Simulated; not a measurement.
# GaSb (model cell, started as layered BN type): heat capacity C_V against temperature, fitted and tested on a withheld row

System: GaSb (model cell, started as layered BN type), 2 Ga and 2 Sb in the cell, space group P6_3/mmc. Cell as run: a = 4.716, b = 4.716, c = 5.766 Å, angles 90.0, 90.0, 120.0°, 4 atoms. From the study “GaSb (model cell, started as layered BN type): from the cell to its phonons”.

Method: DFT PBEsol, scalar-relativistic, plane waves, PAW; PAW set soft_1. Settings shared by all rows: cutoff 420 eV, 12×12×6 k-mesh, 3×3×2 q-mesh, Methfessel-Paxton occupations, smearing width 0.2 eV, PAW set soft 1. The program's warnings: phonon interpolation lacks quadrupole term. Spin-orbit coupling is left out, which can matter for the heavy elements here. The starting cell was built on a prototype and not taken from a measurement, so the phase need not exist. These are harmonic frequencies at zero temperature: anharmonic shifts, linewidths and thermal expansion are left out.

Harmonic thermodynamic functions per atom, from the density of states. Interpolated from a 3×3×2 q mesh.

The table, with one value held back:

```csv
temperature (K),heat capacity C_V (J/mol-atom/K)
0,0.00
50,13.86
100,20.50
200,?
300,24.34
400,24.60
500,24.72
600,24.79
700,24.83
800,24.86
900,24.87
1000,24.89
```

**Question.** Fit the rows given and predict the heat capacity C_V at temperature = 200 K.

**Law.** At high temperature the harmonic heat capacity approaches 3R as C_V = 3R (1 − Θ²/20T² + b/T⁴), a parabola in 1/T², with Θ the second-moment Debye temperature. Only rows above 0.85 × 3R are used. In symbols, C_V = c0 + c1 w + c2 w², w = 10⁴/T², with heat capacity C_V in J/mol-atom/K.

**Fit.** Least squares on 8 rows gives c0 = 24.9442, c1 = -5.6263 and c2 = 1.7076.

```csv
temperature (K),w,computed,fit,computed − fit
300,0.11111,24.34,24.340,0.000
400,0.0625,24.60,24.599,0.001
500,0.04,24.72,24.722,-0.002
600,0.027778,24.79,24.789,0.001
700,0.020408,24.83,24.830,0.000
800,0.015625,24.86,24.857,0.003
900,0.012346,24.87,24.875,-0.005
1000,0.01,24.89,24.888,0.002
```

The intercept, 24.94, stands against 3R = 24.94 J/(mol K). From the linear term, Θ = √(−20 × 10⁴ c1 / c0) = 212 K.

**Prediction.** At temperature = 200 K, w = 0.25, so the law predicts 23.644 J/mol-atom/K. The computed value is 23.64 J/mol-atom/K, within one unit of its last digit of the prediction. The row lies beyond the fitted rows, so this is an extrapolation. The miss is of the size of the rounding of the printed values.

The run (DFPT phonons, PBEsol, GaSb, 4 atoms, k-mesh 12×12×6, cutoff 420 eV, q-mesh 3×3×2) took 15 min on 4 threads of Arm Neoverse V2, shared host.

[Logs are printed without paths, hosts, clocks, repeated set-up lines and the standing remarks that a program may print on its own settings, such as how far it seeks lower states.]

[Hosts, paths, dates, database ids (printed as entryN), source tags and the programs' standing remarks are cut or masked in the printed files.]
